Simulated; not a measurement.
**What do other settings change for random alloy of the diamond Si-Ge line, x = 0.5 (64 atoms)?**

The cell holds 64 atoms: 32 Si and 32 Ge. Cell: a = 11.229 Å, b = 11.229 Å, c = 11.229 Å, α = 90.0°, β = 90.0°, γ = 90.0°. It derives from Si (diamond Si-Ge) and Ge, repeated 2×2×2. Diamond Si-Ge: 64 atoms, 32 of 64 Si sites given to Ge at random, cell and internal coordinates interpolated linearly between the end members (Vegard's rule); not relaxed, displaced by a Gaussian of 0.02 Å. Lattice constants are starting values near those of PBE.

Geometry: as built.

Reference run: Kohn-Sham DFT, PBE, PAW (set soft_2), plane waves, cutoff 420 eV, Γ point, fermi-dirac smearing of 0.025 eV.

| Property | Result |
| --- | --- |
| r.m.s. force component | 0.3548 eV/Å |
| pressure | -0.06772 GPa |
| gap (highest filled to lowest empty level) | 0.4546 eV |
| SCF cycles | 8 |
| time | 22 s on 4 threads of Arm Neoverse V1, shared host |

Q: Estimate how much each variant changes the results, and its time and memory.
- functional HSE06
- functional r2SCAN (500 eV)
- functional LDA
- functional HSE06, support functions
- functional PBE0
- functional PBEsol
- functional B3LYP

Each row is set against the plane-wave reference (Kohn-Sham DFT, PBE, PAW (set soft_2), plane waves; r.m.s. force component 0.355 eV/Å). Times are for 4 threads of Arm Neoverse V1, shared host. The reference's time includes grids, which some other runs skip.

```csv
run,"Δ force, r.m.s. (meV/Å)",share of r.m.s. force (%),Δ pressure (GPa),Δ gap (eV),cycles,time,host memory (GiB)
reference,-,-,-,-,8,22 s,1.7
functional HSE06,28.1,7.93,-2.05,0.687,23,6.3 min,4.0
functional r2SCAN (500 eV),32.9,9.27,-2.24,0.255,8,56 s,4.0
functional LDA,50.6,14.2,-4.12,-0.141,8,19 s,1.5
"functional HSE06, support functions",27.9,7.88,-2.05,0.687,13,19 min,11
functional PBE0,30.3,8.55,-2.27,1.36,25,6.5 min,4.0
functional PBEsol,31.8,8.97,-2.37,-0.0845,8,19 s,1.7
functional B3LYP,21.7,6.12,0.553,1.14,23,5.3 min,3.9
```

Among the changes of functional, dispersion, potentials or spin set against this reference that can be judged, functional LDA moves the forces most, by 51 meV/Å r.m.s. (14 %). Left aside, for changing more than the model or being in doubt: functional HSE06, support functions (28 meV/Å). The gap changes by +0.69 eV with HSE06. 

[Logs are printed without paths, hosts, clocks, repeated set-up lines and the standing remarks that a program may print on its own settings, such as how far it seeks lower states.]

[Hosts, paths, dates, database ids (printed as entryN), source tags and the programs' standing remarks are cut or masked in the printed files.]
